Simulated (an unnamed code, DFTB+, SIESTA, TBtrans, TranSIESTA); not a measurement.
# 1,5-pentanedithiolate between two Au chains: electron transport, part 3 of 5

Which level of theory is enough for the transmission of 1,5-pentanedithiolate between two Au chains? The current runs along the third cell vector; the first and last atoms are layers of the leads.

SIESTA 5.4.2, TranSIESTA 5.4.2, TBtrans 5.4.2, the unnamed code and DFTB+ 25.1; PBE, numerical atomic orbitals (DZP), PseudoDojo norm-conserving files converted to PSML; other levels are named step by step (the session's first sound run).

So far. Step 2 (Bulk run of the lead): SIESTA lists orbital radii in bohr. The longest on the lead's atoms, 6.13 bohr, is 3.24 Å, so two such orbitals overlap up to 6.49 Å; the nearest atoms of layers two apart are 10.40 Å apart. The projectors of the pseudopotentials let the Hamiltonian reach a little farther than the overlap. Step 3 (The junction at zero bias, case PBE, DZP): The open region is not held to a fixed charge; it ends 0.016 electron over neutrality, which is small.

**4. T(E) at 0 V, case PBE, DZP**

This step: PBE, numerical atomic orbitals (DZP), PseudoDojo norm-conserving files converted to PSML; open system by non-equilibrium Green functions (TBtrans 5.4.2).

T(E) comes from the Green function of the saved Hamiltonian with both leads attached, energy by energy.

Contents of TBT.fdf:

```
TS.Voltage 0 eV
%block TBT.k
  1 0 0 0.0
  0 1 0 0.0
  0 0 1 0.0
%endblock TBT.k
%block TBT.Contour.line
  from -2.0125 eV to 2.0125 eV
  delta 0.025 eV
  method mid-rule
%endblock TBT.Contour.line
TBT.T.Bulk true
TBT.DOS.Gf true
TBT.T.Eig 3
TBT.Elecs.Eta 0.0001 eV
TBT.DOS.A true
TBT.Current.Orb true
%include DEV.fdf
```

Launch:

```
OMP_NUM_THREADS=1 tbtrans TBT.fdf > dzp.tbt0.out
```

Numbers of over 12 decimals in the logs are rounded to 6 here.

Output:

```text
[set-up: chosen lines alone; mixer, timer, moment and ruler lines and repeats of a warning are left out throughout]
                           *  WELCOME TO TBtrans  *
reinit: Reading from file TBT.fdf
reinit: System Label: DEV
tbt: Number of transport k-points = 1
tbt: Electronic temperature (reference)             =  300.0000 K
tbt: No applied bias
tbt:           >> Electrodes <<
tbt: >> Left
tbt:   Chemical shift                               =    0.000000 eV
tbt:   Electronic temperature                       =  300.000000 K
tbt:   Electrode self-energy imaginary Eta          =  0.1000E-03 eV
tbt: >> Right
tbt:   Chemical shift                               =    0.000000 eV
tbt:   Electronic temperature                       =  300.000000 K
tbt:   Electrode self-energy imaginary Eta          =  0.1000E-03 eV
ts:              >> TBtrans contour <<
 Left principal cell is perfect!
 Right principal cell is perfect!
Region (21): [A]-device
  [ 4 -- 24 ]
  [ 1 -- 3 ]
  [ 4 -- 5 ]
  [ 25 -- 27 ]
  [ 23 -- 24 ]
Region (4): [TRI] device region
tbt: Estimated file size of DEV.TBT.nc: 16.483 MB
[...]
Currents (ensure entire Fermi function window):
Left -> Right, V [V] / I [A]:  0.00000     V /  0.00000     A
Left -> Right, V [V] / P [W]:  0.00000     V /  0.00000     W
```

Hardware: 1 MPI rank of Intel Xeon Platinum 8259CL at 2.50GHz (Skylake/Cascade Lake), shared host.

This step gave:

```
transmission at the Fermi level : 0.1066
open channels of the lead       : 0.9996
conductance                     : 0.2250 G₀
thermopower                     : 152.1 μV/K
```

One spin. The transmission by energy, zero at the Fermi level:

energy (eV), log10 transmission and a bar from the least value:
```
   -2.000       -0.3 #############################
   -1.900       -2.4 #####################
   -1.800       -2.3 #####################
   -1.700       -2.1 ######################
   -1.600       -1.9 #######################
   -1.500       -1.5 ########################
   -1.400       -0.9 ###########################
   -1.325       -0.5 ############################
   -1.300       -0.5 ############################
   -1.200       -1.5 ########################
   -1.100       -2.1 ######################
   -1.000       -2.4 #####################
   -0.900       -2.4 #####################
   -0.800       -2.5 #####################
   -0.700       -2.4 #####################
   -0.600       -2.2 ######################
   -0.500       -1.9 #######################
   -0.400       -1.5 ########################
   -0.300       -0.8 ###########################
   -0.200        0.0 ##############################
   -0.100        0.0 ##############################
    0.000       -1.0 ##########################
    0.100       -1.8 #######################
    0.200       -2.2 ######################
    0.300       -2.5 #####################
    0.400       -2.8 ####################
    0.500       -3.0 ###################
    0.600       -3.2 ##################
    0.700       -3.4 #################
    0.800       -3.6 ################
    0.900       -3.8 ################
    1.000       -4.0 ###############
    1.100       -4.3 ##############
    1.200       -4.5 #############
    1.300       -4.7 ############
    1.400       -5.0 ###########
    1.500       -5.3 ##########
    1.600       -5.6 #########
    1.700       -6.0 #######
    1.800       -6.6 #####
    1.900       -7.9 
    2.000       -7.4 ##
```

Mulliken DOS an atom, one spin over height of the atomic layer and energy from the Fermi level.

log10 of the mean of each cell in states/eV. Values, 12 rows by 11 columns:
```
-1.2 -0.9 -1.3 -2.6 -4.1 -3.8 -4.1 -2.6 -1.3 -0.9 -1.2
-1.3 -0.8 -1.2 -2.4 -3.8 -3.7 -3.8 -2.4 -1.2 -0.8 -1.3
-1.4 -0.8 -1.1 -2.3 -3.5 -3.5 -3.5 -2.3 -1.1 -0.8 -1.4
-1.2 -0.7 -1.0 -2.2 -3.3 -3.3 -3.3 -2.2 -1.0 -0.7 -1.2
-0.9 -0.7 -0.8 -2.1 -3.0 -3.0 -3.0 -2.1 -0.8 -0.7 -0.9
-0.6 -0.6 -0.5 -2.0 -2.4 -2.5 -2.4 -2.0 -0.5 -0.6 -0.6
 0.0 -0.2  0.3 -1.5 -1.5 -1.8 -1.5 -1.5  0.3 -0.2  0.0
 0.2 -0.4 -0.4 -2.0 -2.3 -2.6 -2.3 -2.0 -0.4 -0.4  0.2
 0.7 -0.4 -0.7 -2.1 -2.7 -2.8 -2.7 -2.1 -0.7 -0.4  0.7
 0.6  0.0 -0.3 -1.4 -2.3 -2.2 -2.3 -1.4 -0.3  0.0  0.6
 0.0  0.0 -0.4 -1.5 -2.4 -2.3 -2.4 -1.5 -0.4  0.0  0.0
-0.2  0.9 -0.1 -0.7 -1.2 -1.0 -1.2 -0.7 -0.1  0.9 -0.2
```
Columns: height of the atomic layer (Å) from 9.1 to 24.5 (not evenly spaced); rows upwards: energy from the Fermi level (eV) from -2 to 2.

One spin. Table of open channels of the lead by energy, zero at the Fermi level:

| energy (eV) | open channels of the lead |
| --- | --- |
| -2.000 | 3.00 |
| -1.800 | 3.00 |
| -1.600 | 3.00 |
| -1.400 | 3.00 |
| -1.200 | 3.00 |
| -1.000 | 5.99 |
| -0.800 | 5.99 |
| -0.600 | 4.00 |
| -0.400 | 4.00 |
| -0.200 | 4.00 |
| 0.000 | 1.000 |
| 0.200 | 1.000 |
| 0.400 | 1.000 |
| 0.600 | 1.000 |
| 0.800 | 1.000 |
| 1.000 | 1.000 |
| 1.200 | 1.000 |
| 1.400 | 1.000 |
| 1.600 | 1.000 |
| 1.800 | 1.000 |
| 2.000 | 1.000 |

Eigenchannel transmission against energy, zero at the Fermi level:

| energy (eV) | channel 1 | channel 2 |
| --- | --- | --- |
| -2.000 | 0.556 | 6.0e-7 |
| -1.800 | 0.00534 | 1.3e-6 |
| -1.600 | 0.0124 | 2.2e-6 |
| -1.400 | 0.127 | 4.7e-6 |
| -1.200 | 0.0323 | 1.4e-5 |
| -1.000 | 0.00411 | 2.3e-5 |
| -0.800 | 0.00345 | 5.0e-5 |
| -0.600 | 0.00585 | 7.1e-5 |
| -0.400 | 0.0324 | 7.2e-5 |
| -0.200 | 0.901 | 4.3e-5 |
| 0.000 | 0.107 | 1.6e-11 |
| 0.200 | 0.00637 | 3.9e-14 |
| 0.400 | 0.00170 | 2.4e-15 |
| 0.600 | 6.1e-4 | 3.4e-16 |
| 0.800 | 2.4e-4 | 8.8e-17 |
| 1.000 | 9.1e-5 | 3.9e-17 |
| 1.200 | 3.3e-5 | 3.2e-17 |
| 1.400 | 1.1e-5 | 4.7e-17 |
| 1.600 | 2.6e-6 | 1.2e-16 |
| 1.800 | 2.5e-7 | 8.8e-16 |
| 2.000 | 4.1e-8 | 4.3e-15 |

The conductance is 0.225 G0. That is a thermal mean; T at the Fermi level itself gives 0.107 G0. The thermopower is positive, since T(E) falls through the Fermi level. By hand: With G0 = 2e²/h = 77.48 µS, G = 0.225 × 77.48 µS = 17.4 µS, a resistance of 57.4 kΩ.

**5. The same cell by plane waves**

This step: PBE, plane waves with PAW; transmission by layers (unnamed code).

Plane waves have no basis tied to the atoms, so this run checks the orbital bases from outside. It uses PAW potentials and a periodic cell whose end atoms stand for the leads. Level: PBE, plane waves with PAW; transmission by layers.

Contents of input.yaml:

```yaml
crystal:
  lattice:
    - [11.7525047275, 0.0, 0.0]
    - [0.0, 11.9896551886, 0.0]
    - [0.0, 0.0, 33.5649390096]
  atoms:
    - { symbol: Au, position: [0.5, 0.5, 0.0387308912] }
    - { symbol: Au, position: [0.5, 0.5, 0.1161926735] }
    - { symbol: Au, position: [0.5, 0.5, 0.1936544559] }
    - { symbol: Au, position: [0.5, 0.5, 0.2711162382] }
    - { symbol: Au, position: [0.5, 0.5, 0.3485780206] }
    - { symbol: S, position: [0.580779454, 0.344430497, 0.3804182246] }
    - { symbol: H, position: [0.723172818, 0.418841289, 0.4241664538] }
    - { symbol: H, position: [0.723153574, 0.271067986, 0.424311117] }
    - { symbol: C, position: [0.668484459, 0.34496553, 0.4249398697] }
    - { symbol: C, position: [0.59452172, 0.345137722, 0.4623192701] }
    - { symbol: H, position: [0.539349856, 0.418971714, 0.4625558002] }
    - { symbol: H, position: [0.53911381, 0.271471865, 0.462564434] }
    - { symbol: H, position: [0.723463204, 0.418625175, 0.4999999934] }
    - { symbol: C, position: [0.667976756, 0.34506212, 0.5000000387] }
    - { symbol: H, position: [0.723295297, 0.271377466, 0.5000000719] }
    - { symbol: H, position: [0.539113177, 0.2714729, 0.5374355932] }
    - { symbol: H, position: [0.539350847, 0.418972784, 0.5374443989] }
    - { symbol: C, position: [0.594521864, 0.345138185, 0.5376808334] }
    - { symbol: C, position: [0.668484656, 0.34496503, 0.5750602128] }
    - { symbol: H, position: [0.723153063, 0.271067011, 0.5756888531] }
    - { symbol: H, position: [0.723173711, 0.418840263, 0.5758337195] }
    - { symbol: S, position: [0.580779739, 0.344430452, 0.6195818922] }
    - { symbol: Au, position: [0.5, 0.5, 0.6514219794] }
    - { symbol: Au, position: [0.5, 0.5, 0.7288837618] }
    - { symbol: Au, position: [0.5, 0.5, 0.8063455441] }
    - { symbol: Au, position: [0.5, 0.5, 0.8838073265] }
    - { symbol: Au, position: [0.5, 0.5, 0.9612691088] }
kpoints:
  mp_grid: { grid: [1, 1, 3] }
hamiltonian:
  xc: pbe
scf:
  occupations: { method: fermi_dirac, width: 0.05 }
output:
  transmission:
    leads: [[0, 1]]
    e_range: [-2.0, 2.0]
    de: 0.05
    kmesh: [1, 1]
    reduced_basis: true
  write_potential: true
  write_density: true
  volumetric_format: npy
```

Launch:

```
dft run input.yaml --threads 1 --pin off --max-ram 4096MiB --backend cpu --events-out ev --progress --plain --runs-dir out
```

Output:

```text
Warning: the atoms were moved onto the symmetric positions of the space group found under crystal.symmetry.tolerance 1.0e-5 (fractional; no operation is sought that the atoms, as they stand in a round, miss by more than twice it, and no atom is moved by as much as it), and the run uses the moved positions. Before a round's move an operation carried an atom to 1.80e-5 Å from where it should land, the largest such dist [...]
Engine: dft, x86_64-unknown-linux-gnu
Pseudopotentials: kind: paw
Pseudopotential: Au, paw, valence charge 19, recommended cutoff 420 eV (normal), Au.paw
Pseudopotential: S, paw, valence charge 6, recommended cutoff 420 eV (normal), S.paw
Pseudopotential: H, paw, valence charge 1, recommended cutoff 420 eV (normal), H.paw
Pseudopotential: C, paw, valence charge 4, recommended cutoff 420 eV (normal), C.paw
Functional definition: PBE
  parameter kappa = 0.804
  parameter beta = 0.066725
  exchange = pbe_x(kappa = kappa, mu = beta*pi^2/3)
  correlation = pbe_c(beta = beta)
Error: memory limit exceeded: the `transmission` phase of `transmission` needs 6.27 GiB against the run's memory maximum of 4.00 GiB; largest carriers: transmission 5.50 GiB, source scf tables 0.48 GiB, unmodelled-tail allowance 0.28 GiB, source scf state 0.01 GiB; the layers of output.transmission grow with the square of the cell's cross-section: a lower cutoff or a narrower output.transmission.e_range takes less, and so, most of all in a narrow cell, does a wider de; where no e_range is typed, a fill by count is planned with a gap of 40 thermal energies
with nothing else changed it takes a maximum of at least 6.28 GiB, with nothing to spare, and 6.90 GiB leaves up to a tenth: --max-ram 6.90GiB where that set the maximum, else more of the term that did, and with no share typed, where 6.90 GiB is over 0.88 of the host's memory or its container's limit, a share of 0.88 or more that holds the maximum too (--max-ram-frac F), where one does; The budget is ten elevenths of [...]
`transmission` follows the SCF: where the deck gives it k-points, a mesh or a band count of its own, those are what to reduce (not on a resume, whose deck is fixed)
```

Run time: 24 s. Hardware: 1 thread; peak memory 0.4 GiB.

The input was rejected at the start.

The program's message: “Error: memory limit exceeded: the `transmission` phase of `transmission` needs 6.27 GiB against the run's memory maximum of 4.00 GiB; largest carriers: transmission 5.50 GiB, source scf tables 0.48 Gi …”

**6. Self-consistent junction, 0 V, case basis SZP**

This step: PBE, numerical atomic orbitals (SZP), PseudoDojo norm-conserving files converted to PSML; open system by non-equilibrium Green functions (TranSIESTA 5.4.2).

Changed here: basis SZP. A smaller basis is cheaper as a rule and a larger one more complete; the conductance shows what that is worth. The electrode was run again at this level first.

Contents of DEV.fdf:

```
SystemLabel DEV
NumberOfAtoms 27
NumberOfSpecies 4
%block ChemicalSpeciesLabel
  1 79 Au
  2 16 S
  3 1 H
  4 6 C
%endblock ChemicalSpeciesLabel
LatticeConstant 1.0 Ang
%block LatticeVectors
  11.752505 0.000000 0.000000
  0.000000 11.989655 0.000000
  0.000000 0.000000 33.564939
%endblock LatticeVectors
AtomicCoordinatesFormat Ang
%block AtomicCoordinatesAndAtomicSpecies
  5.876252 5.994828 1.300000 1
  5.876252 5.994828 3.900000 1
  5.876252 5.994828 6.500000 1
  5.876252 5.994828 9.100000 1
  5.876252 5.994828 11.700000 1
  6.825613 4.129603 12.768715 2
  8.499092 5.021763 14.237121 3
  8.498866 3.250012 14.241977 3
  7.856367 4.136018 14.263081 4
  6.987119 4.138082 15.517718 4
  6.338712 5.023326 15.525657 3
  6.335938 3.254854 15.525947 3
  8.502505 5.019172 16.782469 3
  7.850400 4.137176 16.782471 4
  8.500531 3.253722 16.782472 3
  6.335930 3.254866 18.038993 3
  6.338723 5.023339 18.039288 3
  6.987121 4.138088 18.047224 4
  7.856369 4.136012 19.301861 4
  8.498860 3.250000 19.322961 3
  8.499102 5.021750 19.327824 3
  6.825617 4.129602 20.796228 2
  5.876252 5.994828 21.864939 1
  5.876252 5.994828 24.464939 1
  5.876252 5.994828 27.064939 1
  5.876252 5.994828 29.664939 1
  5.876252 5.994828 32.264939 1
%endblock AtomicCoordinatesAndAtomicSpecies
XC.Functional GGA
XC.Authors PBE
PAO.BasisSize SZP
PAO.EnergyShift 0.01 Ry
PAO.SplitNorm 0.15
Mesh.Cutoff 300 Ry
ElectronicTemperature 300 K
Spin non-polarized
MaxSCFIterations 200
SCF.MustConverge true
SCF.DM.Tolerance 0.002
SCF.H.Tolerance 0.03 eV
TS.SCF.DM.Tolerance 0.0001
TS.SCF.H.Tolerance 2.205e-04 Ry
SCF.Mixer.Method Pulay
SCF.Mixer.Weight 0.1
SCF.Mixer.History 10
WriteMullikenPop 1
%block kgrid.MonkhorstPack
  1 0 0 0.0
  0 1 0 0.0
  0 0 5 0.0
%endblock kgrid.MonkhorstPack
%block TS.Elecs
  Left
  Right
%endblock TS.Elecs
%block TS.Elec.Left
  HS ELEC.TSHS
  chemical-potential Left
  semi-inf-direction -A3
  electrode-position 1
  bulk true
  Eta 0.0001 eV
  Out-of-core true
  tbt.Out-of-core false
%endblock TS.Elec.Left
%block TS.Elec.Right
  HS ELEC.TSHS
  chemical-potential Right
  semi-inf-direction +A3
  electrode-position end -1
  bulk true
  Eta 0.0001 eV
  Out-of-core true
  tbt.Out-of-core false
%endblock TS.Elec.Right
%block TS.ChemPots
  Left
  Right
%endblock TS.ChemPots
%block TS.ChemPot.Left
  mu V/2
  contour.eq
    begin
      C-Left
      T-Left
    end
%endblock TS.ChemPot.Left
%block TS.Contour.C-Left
  part circle
  from -130.0 eV + V/2 to -10 kT + V/2
  points 40
  method g-legendre
%endblock TS.Contour.C-Left
%block TS.Contour.T-Left
  part tail
  from prev to inf
  points 10
  method g-fermi
%endblock TS.Contour.T-Left
%block TS.ChemPot.Right
  mu -V/2
  contour.eq
    begin
      C-Right
      T-Right
    end
%endblock TS.ChemPot.Right
%block TS.Contour.C-Right
  part circle
  from -130.0 eV - V/2 to -10 kT - V/2
  points 40
  method g-legendre
%endblock TS.Contour.C-Right
%block TS.Contour.T-Right
  part tail
  from prev to inf
  points 10
  method g-fermi
%endblock TS.Contour.T-Right
TS.Elecs.Neglect.Principal true
TS.Contours.Eq.Pole 2.5 eV
%block TS.Contours.nEq
  neq
%endblock TS.Contours.nEq
%block TS.Contour.nEq.neq
  part line
  from -|V|/2 - 5 kT to |V|/2 + 5 kT
  delta 0.02 eV
  method mid-rule
%endblock TS.Contour.nEq.neq
Diag.ParallelOverK true
SaveElectrostaticPotential true
DM.UseSaveDM true
SolutionMethod transiesta
TS.Voltage 0 eV
TS.SCF.dQ.Converge false
TS.Contours.nEq.Eta 0.005 eV
```

Launch:

```
OMP_NUM_THREADS=1 siesta DEV.fdf > szp.scf0.out
```

Output:

```text
[...]
initatomlists: Number of atoms, orbitals, and projectors:     27   233   376
siesta: k-grid: Number of k-points = 3
ts: Voltage                                         =    0.0000 Volts
Attempting to read DM, EDM from TSDE file... Failed...
Attempting to read DM from file... Failed...
InitMesh: MESH = 128 x 128 x 360 = 5898240
[...]
iscf     Eharris(eV)        E_KS(eV)     FreeEng(eV)     dDmax    Ef(eV) dHmax(eV)
[...]
ts-scf:    8   -49309.875276   -49309.860725   -49309.860725  0.000321 -3.958678  0.004998
[...]
ts-q:   117.512    56.532     0.488    56.532     0.488  0.162E-01
ts-scf:   11   -49309.858202   -49309.857387   -49309.857387  0.000020 -3.958678  0.000563
[...]
SCF Convergence by DM+H criterion
max |DM_out - DM_in|         :     0.0000204055
max |H_out - H_in|      (eV) :     0.0005633676
     Q(TS) - Q(dev)          :     0.0161918884
SCF cycle converged after 11 iterations
Total charge                  [Q]  :    232.01619
Excess charge                [dQ]  :  1.61919E-02
siesta:         Total =  -41848.690772
siesta:         Fermi =      -3.958678
dhscf: Vacuum level (max, mean) =    0.633860    0.111101 eV
Job completed
```

Hardware: 1 MPI rank.

This step gave:

```yaml
orbitals: 233
excess_charge_of_the_open_region: 0.0162 e
```

The open region is not held to a fixed charge; it ends 0.016 electron over neutrality, which is small. The largest force on an atom between the electrode layers and over 3 Å from them is 2.6 eV/Å, so this geometry lies well off its minimum at this level.

**7. Transmission at zero bias, case basis SZP**

This step: PBE, numerical atomic orbitals (SZP), PseudoDojo norm-conserving files converted to PSML; open system by non-equilibrium Green functions (TBtrans 5.4.2).

TBT.fdf is that of step 4.

Launch:

```
OMP_NUM_THREADS=1 tbtrans TBT.fdf > szp.tbt0.out
```

Output:

```text
[set-up: chosen lines alone; mixer, timer, moment and ruler lines and repeats of a warning are left out throughout]
                           *  WELCOME TO TBtrans  *
reinit: Reading from file TBT.fdf
reinit: System Label: DEV
tbt: Number of transport k-points = 1
tbt: Electronic temperature (reference)             =  300.0000 K
tbt: No applied bias
tbt:           >> Electrodes <<
tbt: >> Left
tbt:   Chemical shift                               =    0.000000 eV
tbt:   Electronic temperature                       =  300.000000 K
[...]
tbt:   Electronic temperature                       =  300.000000 K
tbt:   Electrode self-energy imaginary Eta          =  0.1000E-03 eV
ts:              >> TBtrans contour <<
 Left principal cell is perfect!
 Right principal cell is perfect!
Region (21): [A]-device
  [ 4 -- 24 ]
  [ 1 -- 3 ]
  [ 4 -- 5 ]
  [ 25 -- 27 ]
  [ 23 -- 24 ]
Region (4): [TRI] device region
tbt: Estimated file size of DEV.TBT.nc: 9.140 MB
[...]
Currents (ensure entire Fermi function window):
Left -> Right, V [V] / I [A]:  0.00000     V /  0.00000     A
Left -> Right, V [V] / P [W]:  0.00000     V /  0.00000     W
```

One spin. Transmission against energy, zero at the Fermi level:

energy (eV), log10 transmission and a bar from the least value:
```
   -2.000       -3.5 #################
   -1.900       -3.2 ##################
   -1.800       -3.0 ###################
   -1.700       -2.8 ###################
   -1.600       -2.7 ####################
   -1.500       -2.4 #####################
   -1.400       -2.1 ######################
   -1.300       -1.7 ########################
   -1.200       -1.8 #######################
   -1.100       -2.2 ######################
   -1.000       -2.4 #####################
   -0.900       -2.6 ####################
   -0.800       -2.7 ####################
   -0.700       -2.5 #####################
   -0.600       -2.2 ######################
   -0.500       -1.8 #######################
   -0.400       -1.3 #########################
   -0.300       -0.5 ############################
   -0.200       -0.1 ##############################
   -0.100       -0.4 #############################
    0.000       -1.7 ########################
    0.100       -2.3 ######################
    0.200       -2.6 ####################
    0.300       -2.8 ####################
    0.400       -3.0 ###################
    0.500       -3.2 ##################
    0.600       -3.4 #################
    0.700       -3.6 #################
    0.800       -3.8 ################
    0.900       -3.9 ###############
    1.000       -4.1 ###############
    1.100       -4.3 ##############
    1.200       -4.5 #############
    1.300       -4.7 ############
    1.400       -4.9 ############
    1.500       -5.1 ###########
    1.600       -5.4 ##########
    1.700       -5.7 ########
    1.800       -6.1 #######
    1.900       -6.7 #####
    2.000       -7.9
```

The conductance is 0.0494 G0, 0.22 times that of the case PBE, DZP. That is a thermal mean; T at the Fermi level itself gives 0.0181 G0. The thermopower is positive, since T(E) falls through the Fermi level.

(Part 3 of 5 ends here.)

[Logs are printed without paths, hosts, clocks, repeated set-up lines and the standing remarks that a program may print on its own settings, such as how far it seeks lower states.]

[Hosts, paths, dates, database ids (printed as entryN), source tags and the programs' standing remarks are cut or masked in the printed files.]

[The hand estimate by Mott's formula is printed only where it lies within 25 % of the full integral.]
